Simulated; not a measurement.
**1T-SiTe2 bilayer (AA) in a perpendicular field**

Wanted: the out-of-plane response of the 1T-SiTe2 bilayer (AA). A positive field points along +c.

Calculated with an electronic-structure code; plane-wave DFT, PBE-D4, built-in PAW, in the first sound run; inputs show where later runs differ.

**1. The starting structure**

The cell holds 6 atoms: 4 Te and 2 Si. Cell: a = 3.423 Å, b = 3.423 Å, c = 48.441 Å, α = 90.0°, β = 90.0°, γ = 120.0°. Regions: layer 1: 1T-SiTe2, 3 atoms (2 Te and 1 Si); layer 2: 1T-SiTe2, 3 atoms (2 Te and 1 Si). Vacuum lies along c.

**2. Relaxing the slab**

The starting cell is a guess, so the in-plane lattice and the atoms are relaxed first, with the slab cut off from its images along the normal.

Contents of input.yaml:

```yaml
crystal:
  lattice:
    - [3.422597, 0.0, 0.0]
    - [-1.7112985, 2.9640559489, 0.0]
    - [0.0, 0.0, 48.4412904214]
  atoms:
    - { symbol: Te, position: [0.6666666667, 0.3333333333, 0.4097743852] }
    - { symbol: Si, position: [0.0, 0.0, 0.4378562673] }
    - { symbol: Te, position: [0.3333333333, 0.6666666667, 0.4659381493] }
    - { symbol: Te, position: [0.6666666667, 0.3333333333, 0.5340618507] }
    - { symbol: Si, position: [0.0, 0.0, 0.5621437327] }
    - { symbol: Te, position: [0.3333333333, 0.6666666667, 0.5902256148] }
  periodic: [true, true, false]
kpoints:
  mp_grid: { grid: [12, 12, 1] }
hamiltonian:
  xc: pbe
  dispersion: d4
scf:
  occupations: { method: fermi_dirac, width: 0.05 }
  convergence: { dr2_threshold: 1.0e-09 }
relax:
  f_tol: 0.004
  max_steps: 90
  cell: {}
output:
  write_potential: true
  write_density: true
  volumetric_format: npy
```

On the command line:

```bash
$ dft run input.yaml --threads 4 --pin off --max-ram 6144MiB --backend cpu --events-out ev --progress --plain --runs-dir out
```

Numbers of over 12 decimals in the logs are rounded to 6 here.

Output:

```text
Warning: relax.cell: scf.convergence.dr2_threshold = 1e-9 eV is looser than the 1.70825330274e-10 eV advised for a relaxation that steers and ends on the stress (1e-10 eV for each atom of the cell: 6, times the square of relax.cell.stress_2d_tol = 0.05 N/m over 18.7 Å (the atoms' height at the walk's start and 5 Å past either face), 2.668e-2 GPa, over a crystal's default 0.05). What an SCF threshold leaves in a stress goes as its square root, and in the free energy as the threshold itself, and one threshold admits the most on a small cell: [figures from the program's tests cut] Set scf.convergence.dr2_threshold to 1.70825330274e-10 eV or tighter. [rest of the remark cut]
Engine: dft, x86_64-unknown-linux-gnu
Pseudopotentials: kind: paw
Pseudopotential: Te, paw, valence charge 16, recommended cutoff 420 eV (normal), Te.paw
Pseudopotential: Si, paw, valence charge 4, recommended cutoff 420 eV (normal), Si.paw
Functional definition: PBE
  parameter kappa = 0.804
  parameter beta = 0.066725
  exchange = pbe_x(kappa = kappa, mu = beta*pi^2/3)
  correlation = pbe_c(beta = beta)
Crystal: 6 atoms, lattice volume = 491.426 Å³
Basis set: ecut = 420 eV, 9581 PW (Γ), exchange–correlation on 48×48×648 points (8 copies of the dense FFT grid, shifted against one another)
Bands: 44, of which v1, the nominal top of the filled ones, is band 36 counted from 1 (35 counted from 0)
Symmetry: 12 space group operations
Space group: P-3m1 (ITA 164), of the structure as read, at distance tolerance 7.9e-5 Å
k-points: 19 of 144
Non-local potential: Te, projectors of the file, l = 0: 2, l = 1: 2, l = 2: 2, l = 3: 2
Non-local potential: Si, projectors of the file, l = 0: 2, l = 1: 2, l = 2: 2
PAW form: soft (Blöchl's): semilocal exchange-correlation on the pseudo side does not see the compensation charge
PAW one-centre angular grid: Te, 590 points (default); XC on 64 Gauss nodes
PAW one-centre angular grid: Si, 110 points (default); XC on 64 Gauss nodes
Initial density: superposition of atomic densities (neutral atoms: chi_scale 0, normalization atom), corrected by the library's trained network
Initial wavefunctions: pseudopotential atomic-orbital guess
Functional: x = pbe(κ = 0.804, μ = 0.219515), c = pbe(β = 0.066725)
SCF iter   1: F=—  HF=-29188.421358 eV  |F-HF|=—  |Δ(HF+E_count)|=         —  Δρ=2.05e-3  dr2=1.51e-1  ethr=1.77e-3  ⟨swp⟩=17.9  Hψ=6339  notcnv=0  defer=14
preconditioner: auto → LDOS  [metal: Δε(μ)=0.097 eV  Ē_g=10.058 eV  σ=0.050 eV  W_gap=0.44  n_scr=30 (ndim 8)  ℏωp=9.5 eV  f_vac=0.733  D(μ)=2.27/eV (n_scr^D=14)  β→1.0]
SCF iter   2: F=—  HF=-29188.419282 eV  |F-HF|=—  |Δ(HF+E_count)|=   2.08e-3  Δρ=2.19e-3  dr2=1.13e-1  ethr=2.10e-4  ⟨swp⟩=6.1  Hψ=2581  notcnv=0  defer=48
SCF iter   3: F=—  HF=-29188.399160 eV  |F-HF|=—  |Δ(HF+E_count)|=   2.01e-2  Δρ=4.68e-4  dr2=2.48e-3  ethr=1.57e-4  ⟨swp⟩=5.2  Hψ=2210  notcnv=0  defer=44
SCF iter   4: F=—  HF=-29188.398885 eV  |F-HF|=—  |Δ(HF+E_count)|=   2.75e-4  Δρ=1.04e-4  dr2=6.73e-5  ethr=3.44e-6  ⟨swp⟩=3.3  Hψ=1724  notcnv=0  defer=44
SCF iter   5: F=—  HF=-29188.398932 eV  |F-HF|=—  |Δ(HF+E_count)|=   4.68e-5  Δρ=3.01e-5  dr2=1.21e-5  ethr=9.35e-8  ⟨swp⟩=3.7  Hψ=1944  notcnv=0  defer=44
SCF iter   6: F=—  HF=-29188.398928 eV  |F-HF|=—  |Δ(HF+E_count)|=   3.60e-6  Δρ=1.29e-5  dr2=1.33e-6  ethr=1.67e-8  ⟨swp⟩=3.2  Hψ=1647  notcnv=0  defer=44
SCF iter   7: F=—  HF=-29188.398954 eV  |F-HF|=—  |Δ(HF+E_count)|=   2.52e-5  Δρ=3.69e-6  dr2=1.54e-7  ethr=1.85e-9  ⟨swp⟩=4.2  Hψ=2119  notcnv=0  defer=44
SCF iter   8: F=—  HF=-29188.398954 eV  |F-HF|=—  |Δ(HF+E_count)|=   6.30e-8  Δρ=9.09e-7  dr2=6.99e-9  ethr=2.13e-10  ⟨swp⟩=3.6  Hψ=1865  notcnv=0  defer=44
SCF iter   9: F=-29188.398954 eV  HF=-29188.398954 eV  |F-HF|=3.86e-9  |Δ(HF+E_count)|=   1.39e-8  Δρ=2.34e-7  dr2=4.34e-10  ethr=1.39e-12  ⟨swp⟩=14.1  Hψ=7101  notcnv=0
SCF 1 converged in 9 iterations: F = -29188.398954 eV  dr2 = 4.34e-10
  greatest PAW one-centre occupation: 0.998 electrons in one spin orbital (limit 2), on the Te atom at site 3 (counted from 0), in its partial waves of l = 2
relax step   1: F+E_penalty+E_count = -29188.39895370 eV  Δ(F+E_penalty+E_count) = +0.000e0 eV  max|allowed force component| = 6.135e0 eV/Å  Δτ_max = 0.0000 Å  P = +50.047 N/m  Ω = 491.426 Å³  fix = [c, alpha, beta]  reactions: c +0.000 N/m  (9 SCF iters, accepted)
Crystal: 6 atoms, lattice volume = 507.830 Å³
Basis set: ecut = 420 eV, 9899 PW (Γ), exchange–correlation on 48×48×648 points (8 copies of the dense FFT grid, shifted against one another)
Initial density: handed on by an earlier stage of this run
Initial wavefunctions: those handed on with the density
iter 1 solved again at ethr=2.75e-4 eV; its pass at ethr=3.10e-3 eV (dr2=1.98e-1 eV) is discarded
SCF iter   1: F=—  HF=-29192.106286 eV  |F-HF|=—  |Δ(HF+E_count)|=         —  Δρ=5.92e-3  dr2=2.01e-1  ethr=2.75e-4  ⟨swp⟩=3.9  Hψ=6290  notcnv=0
preconditioner: auto → LDOS  [metal: Δε(μ)=0.106 eV  Ē_g=9.443 eV  σ=0.050 eV  W_gap=0.48  n_scr=30 (ndim 8)  ℏωp=9.3 eV  f_vac=0.724  D(μ)=1.93/eV (n_scr^D=12)  β→1.0]
SCF iter   2: F=—  HF=-29192.061051 eV  |F-HF|=—  |Δ(HF+E_count)|=   4.52e-2  Δρ=1.26e-3  dr2=7.52e-3  ethr=2.75e-4  ⟨swp⟩=4.4  Hψ=1809  notcnv=0  defer=5
SCF iter   3: F=—  HF=-29192.059812 eV  |F-HF|=—  |Δ(HF+E_count)|=   1.24e-3  Δρ=2.90e-4  dr2=5.84e-4  ethr=1.04e-5  ⟨swp⟩=3.8  Hψ=2135  notcnv=0  defer=4
SCF iter   4: F=—  HF=-29192.059628 eV  |F-HF|=—  |Δ(HF+E_count)|=   1.84e-4  Δρ=5.20e-5  dr2=2.89e-5  ethr=8.11e-7  ⟨swp⟩=3.8  Hψ=2059  notcnv=0  defer=6
SCF iter   5: F=—  HF=-29192.059664 eV  |F-HF|=—  |Δ(HF+E_count)|=   3.63e-5  Δρ=2.49e-5  dr2=7.89e-6  ethr=4.01e-8  ⟨swp⟩=3.7  Hψ=2010  notcnv=0  defer=6
SCF iter   6: F=—  HF=-29192.059658 eV  |F-HF|=—  |Δ(HF+E_count)|=   6.25e-6  Δρ=5.71e-6  dr2=2.15e-7  ethr=1.10e-8  ⟨swp⟩=2.9  Hψ=1523  notcnv=0  defer=6
SCF iter   7: F=—  HF=-29192.059677 eV  |F-HF|=—  |Δ(HF+E_count)|=   1.84e-5  Δρ=1.82e-6  dr2=2.41e-8  ethr=2.99e-10  ⟨swp⟩=3.7  Hψ=1960  notcnv=0  defer=6
SCF iter   8: F=—  HF=-29192.059677 eV  |F-HF|=—  |Δ(HF+E_count)|=   1.60e-8  Δρ=4.28e-7  dr2=1.19e-9  ethr=3.35e-11  ⟨swp⟩=4.1  Hψ=1910  notcnv=0  defer=6
SCF iter   9: F=-29192.059677 eV  HF=-29192.059677 eV  |F-HF|=9.02e-10  |Δ(HF+E_count)|=   5.03e-9  Δρ=1.15e-7  dr2=1.90e-10  ethr=1.39e-12  ⟨swp⟩=12.3  Hψ=6191  notcnv=0
SCF 2 converged in 9 iterations: F = -29192.059677 eV  dr2 = 1.90e-10
[...]
[... from here on, the SCF cycles and remarks between the steps are left out ...]
relax step   4: F+E_penalty+E_count = -29193.53443480 eV  Δ(F+E_penalty+E_count) = -2.299e-1 eV  max|allowed force component| = 1.974e-1 eV/Å  Δτ_max = 0.0712 Å  P = +1.533 N/m  Ω = 584.039 Å³  energy of the carried Pulay correction = -5.336e-3 eV  fix = [c, alpha, beta]  reactions: c +0.000 N/m  (9 SCF iters, accepted)
relax step   5: F+E_penalty+E_count = -29193.55579710 eV  Δ(F+E_penalty+E_count) = -2.136e-2 eV  max|allowed force component| = 2.105e-1 eV/Å  Δτ_max = 0.2000 Å  P = +0.420 N/m  Ω = 582.572 Å³  energy of the carried Pulay correction = -5.259e-3 eV  fix = [c, alpha, beta]  reactions: c +0.000 N/m  (9 SCF iters, accepted)
relax step   6: F+E_penalty+E_count = -29193.56724974 eV  Δ(F+E_penalty+E_count) = -1.145e-2 eV  max|allowed force component| = 3.683e-2 eV/Å  Δτ_max = 0.0334 Å  P = -0.109 N/m  Ω = 588.911 Å³  energy of the carried Pulay correction = -5.592e-3 eV  fix = [c, alpha, beta]  reactions: c -0.000 N/m  (7 SCF iters, accepted)
relax step   7: F+E_penalty+E_count = -29193.56760016 eV  Δ(F+E_penalty+E_count) = -3.504e-4 eV  max|allowed force component| = 7.737e-3 eV/Å  Δτ_max = 0.0069 Å  P = -0.014 N/m  Ω = 587.964 Å³  energy of the carried Pulay correction = -5.542e-3 eV  fix = [c, alpha, beta]  reactions: c -0.000 N/m  (7 SCF iters, accepted)
relax step   8: F+E_penalty+E_count = -29193.56760846 eV  Δ(F+E_penalty+E_count) = -8.307e-6 eV  max|allowed force component| = 3.299e-3 eV/Å  Δτ_max = 0.0005 Å  P = -0.005 N/m  Ω = 587.936 Å³  energy of the carried Pulay correction = -5.541e-3 eV  fix = [c, alpha, beta]  reactions: c -0.000 N/m  (5 SCF iters, accepted)
relax step   9: F+E_penalty+E_count = -29193.57523431 eV  Δ(F+E_penalty+E_count) = -7.626e-3 eV  max|allowed force component| = 3.308e-3 eV/Å  Δτ_max = 0.0000 Å  P = +0.094 N/m  Ω = 587.936 Å³  fix = [c, alpha, beta]  reactions: c +0.000 N/m  stress off target by 9.45e-2 N/m on what of the cell is left free  SCF on the basis re-selected at this cell (its energy is not comparable with the rows above)  (6 SCF iters)
relax step  10: F+E_penalty+E_count = -29193.57524713 eV  Δ(F+E_penalty+E_count) = -1.281e-5 eV  max|allowed force component| = 8.026e-4 eV/Å  Δτ_max = 0.0014 Å  P = +0.010 N/m  Ω = 588.486 Å³  energy of the carried Pulay correction = -2.590e-5 eV  fix = [c, alpha, beta]  reactions: c +0.000 N/m  (5 SCF iters, accepted)
iter 1 solved again at ethr=6.19e-7 eV; its pass at ethr=3.10e-3 eV (dr2=4.46e-4 eV) is discarded
SCF iter   1: F=—  HF=-29193.574580 eV  |F-HF|=—  |Δ(HF+E_count)|=         —  Δρ=2.08e-5  dr2=5.76e-8  ethr=6.19e-7  ⟨swp⟩=5.2  Hψ=8680  notcnv=0
eigensolver tolerance schedule: the retry pair's looser diagonalisation over-reported the residual by 7737.53 of it (diagonalisation noise at an unbounded share of the residual, at the tolerance the schedule requests for it); recorded, not acted on — ethr = c·dr2/N_el stays at c = 1.0e-1
SCF iter   2: F=—  HF=-29193.575272 eV  |F-HF|=—  |Δ(HF+E_count)|=   6.92e-4  Δρ=8.98e-7  dr2=1.11e-8  ethr=8.00e-11  ⟨swp⟩=5.8  Hψ=2950  notcnv=0
SCF iter   3: F=—  HF=-29193.575271 eV  |F-HF|=—  |Δ(HF+E_count)|=   1.39e-6  Δρ=4.27e-7  dr2=2.55e-9  ethr=1.54e-11  ⟨swp⟩=3.0  Hψ=1664  notcnv=0
SCF iter   4: F=-29193.575272 eV  HF=-29193.575272 eV  |F-HF|=6.04e-8  |Δ(HF+E_count)|=   1.33e-6  Δρ=1.40e-7  dr2=2.42e-10  ethr=1.39e-12  ⟨swp⟩=18.8  Hψ=7154  notcnv=0
SCF 11 converged in 4 iterations: F = -29193.575272 eV  dr2 = 2.42e-10
relax step  11: F+E_penalty+E_count = -29193.57527212 eV  Δ(F+E_penalty+E_count) = -2.499e-5 eV  max|allowed force component| = 8.013e-4 eV/Å  Δτ_max = 0.0000 Å  P = +0.010 N/m  Ω = 588.486 Å³  fix = [c, alpha, beta]  reactions: c +0.000 N/m  stress off target by 9.88e-3 N/m on what of the cell is left free  SCF on the basis re-selected at this cell (its energy is not comparable with the rows above)  (4 SCF iters)
basis re-selected at this cell: Δ(F+E_penalty+E_count) = -2.499e-5 eV, ΔP = -0.000 N/m vs the last step (what re-selecting the basis moved, of the pressure what is left beyond the Pulay correction that the steps carried, after the strain that the cell walked since its last selection, with what the two solves' SCF thresholds leave and, on support functions, any second-order correction that the steps lacked; it is no m [...]
WARN: The input density's exchange-correlation potential varies sharply where the density is thin. Do not read a vacuum level from v_tot or v_xc, or from such a field of the output density. On a cell that repeats whose density bears no net charge and no dipole along the vacuum's axis use v_es (v_loc + v_h of the components); under efield.dipole_correction with no amplitude use v_es + v_field, which holds any external [...]
SCF converged after 4 iterations
Free energy (F): -29193.575272 eV
Harris-Foulkes:  -29193.575272 eV  (|F-HF|=6.04e-8)
Internal energy: -29193.557820 eV  (E = F + TS)
E sigma→0 (E₀):  -29193.566546 eV
Entropy (-TS):   -0.017452 eV (-2.909 meV/atom)
Fermi energy:    -4.757786 eV
--- Per-component energies (eV) ---
  E_band       = -1981.240503
  E_kinetic    = 805.660131
  E_local      = -309876.134415  (includes V_loc(G=0)·N_el)
  E_nonlocal   = -1191.424702
  E_hartree    = 155158.372088
  E_xc         = -608.547781
  E_vxc        = -511.492314  (∫ρ·V_xc dr)
  E_paw        = -19674.352722  (= ΣΔE_a)
  E_vpaw       = -1524.596624  (= ΣTr[D̂ρ^β])
  E_aug_tail   = -0.000766  (compensation charges beyond the density's cutoff)
  E_ewald      = 146195.354581
  E_disp       = -2.484233  (pairwise vdW)
  E_smearing   = -0.017452  (= −TS)
  E_closure    = -0.000000  (closes the sum)
  Σ components = -29193.575272   (vs F -29193.575272, Δ=0.00e0)
--- Forces (eV/Å), atoms counted from 1 ---
  atom   1  Te     0.00000000     0.00000000    -0.00051880
  atom   2  Si     0.00000000     0.00000000     0.00005507
  atom   3  Te    -0.00000000    -0.00000000     0.00080127
  atom   4  Te     0.00000000     0.00000000    -0.00080127
  atom   5  Si    -0.00000000    -0.00000000    -0.00005507
  atom   6  Te    -0.00000000    -0.00000000     0.00051880
  max |Σ_I F_I| component: 5.20e-18 eV/Å
--- 2D stress c σ (N/m, compression-positive) ---
        0.009881      -0.000000       0.000000
       -0.000000       0.009881      -0.000000
        0.000000      -0.000000       0.000000
  P = ½ c Tr σ = 0.0099 N/m
--- Band table (eV; the first three rows and the last of 19) ---
  k-point 0: bands = [... 32 lower, -4.7431, -4.7431, -4.6677, -4.6677, -3.4392, -2.8697, -1.5637, -1.5470, ... 4 higher]
  k-point 1: bands = [... 32 lower, -5.1834, -5.1537, -4.5875, -4.4954, -2.8227, -2.5676, -1.7074, -1.6406, ... 4 higher]
  k-point 2: bands = [... 32 lower, -6.2333, -5.6923, -4.6268, -4.4831, -3.2100, -2.9217, -1.5784, -1.1159, ... 4 higher]
  k-point 18: bands = [... 32 lower, -6.6718, -6.6718, -5.9726, -5.9726, -4.5964, -3.9220, -1.2188, -1.2188, ... 4 higher]
  the weakly bound empty levels are not read free of the cell's end (no_gap_told)
--- Relaxed structure (9 steps of the walk, 9 accepted, 2 SCFs on fresh bases) ---
  F+E_penalty+E_count = -29193.57527212 eV   max|allowed force component| = 8.013e-4 eV/Å   (the final SCF, on the basis selected at the relaxed cell)
  cell:  # Å, volume = 588.4865 Å³
    - [3.745373, 0.0, 0]
    - [-1.872686, 3.243588, 0]
    - [0, 0, 48.4412904214]
  atoms:
    - { symbol: Te, position: [0.666667, 0.333333, 0.398619] }
    - { symbol: Si, position: [-5.888960359885588e-18, 0, 0.432235] }
    - { symbol: Te, position: [0.333333, 0.666667, 0.465810] }
    - { symbol: Te, position: [0.666667, 0.333333, 0.534190] }
    - { symbol: Si, position: [5.88896035988559e-18, 0, 0.567765] }
    - { symbol: Te, position: [0.333333, 0.666667, 0.601381] }
```

The job ended after 82 s (4 threads of Intel Xeon Platinum 8259CL at 2.50GHz (Skylake/Cascade Lake), shared host; peak memory 1.4 GiB).

Step by step:

```tsv
step	energy less that of the first step (eV)	largest force component (eV/Å)	volume (Å³)
1	0.0000	6.1349	491.43
2	-3.6607	1.9902	507.83
3	-4.9055	0.8227	554.31
4	-5.1355	0.1974	584.04
5	-5.1568	0.2105	582.57
6	-5.1683	0.0368	588.91
7	-5.1686	0.0077	587.96
8	-5.1687	0.0033	587.94
9*	-5.1763	0.0033	587.94
10	-5.1763	0.0008	588.49
11*	-5.1763	0.0008	588.49
```

Relaxation steps marked * repeat the geometry before them on a plane-wave basis chosen anew for their cell, so energy and pressure can jump there.

Forces are held to the 12 operations that the run works with; a distortion that breaks them can't arise in this run.

```tsv
cell as run	before	after	change
a (Å)	3.423	3.745	+9.4 %
b (Å)	3.423	3.745	+9.4 %
```

The atoms that moved most (Å, along periodic axes as changes of fractional coordinates times the final cell, across vacuum about the mean position):

```tsv
atom	dx	dy	dz	length
Te6	0.000	0.000	0.540	0.540
Te1	0.000	0.000	-0.540	0.540
Si2	0.000	0.000	-0.272	0.272
Si5	0.000	0.000	0.272	0.272
Te4	0.000	0.000	0.006	0.006
Te3	0.000	0.000	-0.006	0.006
```

Final coordinates:

```cif
data_structure
_symmetry_space_group_name_H-M 'P 1'
_symmetry_Int_Tables_number 1
_cell_length_a 3.7454
_cell_length_b 3.7454
_cell_length_c 48.4413
_cell_angle_alpha 90.000
_cell_angle_beta 90.000
_cell_angle_gamma 120.000
_cell_volume 588.49
loop_
_atom_site_label
_atom_site_type_symbol
_atom_site_fract_x
_atom_site_fract_y
_atom_site_fract_z
_atom_site_occupancy
Te1 Te 0.66667 0.33333 0.39862 1
Si2 Si 0.00000 0.00000 0.43223 1
Te3 Te 0.33333 0.66667 0.46581 1
Te4 Te 0.66667 0.33333 0.53419 1
Si5 Si 0.00000 0.00000 0.56777 1
Te6 Te 0.33333 0.66667 0.60138 1
```

This step gave:

```yaml
energy_at_zero_smearing: -29193.5665 eV
```

The lattice constant a goes from 3.423 to 3.745 Å.

(Part 1 of 4 ends here.)

[Logs are printed without paths, hosts, clocks, repeated set-up lines and the standing remarks that a program may print on its own settings, such as how far it seeks lower states.]

[Hosts, paths, dates, database ids (printed as entryN), source tags and the programs' standing remarks are cut or masked in the printed files.]

[Maps of the electrostatic potential energy from the program leave out the sawtooth potential of an applied field or a dipole correction, so their vacuum need not be flat; planar profiles and work functions include it.]
